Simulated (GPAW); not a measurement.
Entries from a set of simulations; values are calculated unless marked as measured.

**B/Ru(0001) in an electric field**

The cell holds 5 atoms: 4 Ru and 1 B. Its edges and angles: a = 2.700 Å, b = 2.700 Å, c = 26.106 Å, α = 90.0°, β = 90.0°, γ = 60.0°. Vacuum lies along c.

```yaml
method: GPAW, PAW setups; slab in vacuum (and 2 further levels or steps)
program: GPAW 26.7.0
settings_of_one_run: mode pw, cutoff 500 eV, PBE, k mesh (13, 13), fermi-dirac smearing, smearing width 0.1 eV, nbands 200, dipole on, probe 6.8 Å
cost: 10 runs, 83 min in all on 1 thread of AMD EPYC 7B13 (Zen 3), shared host (the runs of this entry)
notes: The in-plane lattice was kept as typed, which isn’t the functional’s own and leaves some strain; spin-orbit coupling and temperature are left out.
work_function_upper_and_lower_face: 4.043 and 5.053 eV
dipole_along_the_normal: 0.0353 e Å
induced_dipole_per_field: 0.385 e Å per V/Å
out_of_plane_polarisability_per_area_alpha_eps_0_a: 11.0 Å
```

The field induces 0.385 e Å per V/Å, a polarisable thickness α/(ε0 A) of 11.0 Å beside 7.88 Å between the outermost nuclei. A perfect conductor would give the distance between its two image planes; a dielectric of thickness t gives t(1 - 1/ε). The two faces differ by 1.0 eV, the step that the slab's dipole makes (e p/(ε0 A) gives 1.0 eV), so the dipole layer is needed.

[Logs are printed without paths, hosts, clocks, repeated set-up lines and the standing remarks that a program may print on its own settings, such as how far it seeks lower states.]

[Hosts, paths, dates, database ids (printed as entryN), source tags and the programs' standing remarks are cut or masked in the printed files.]
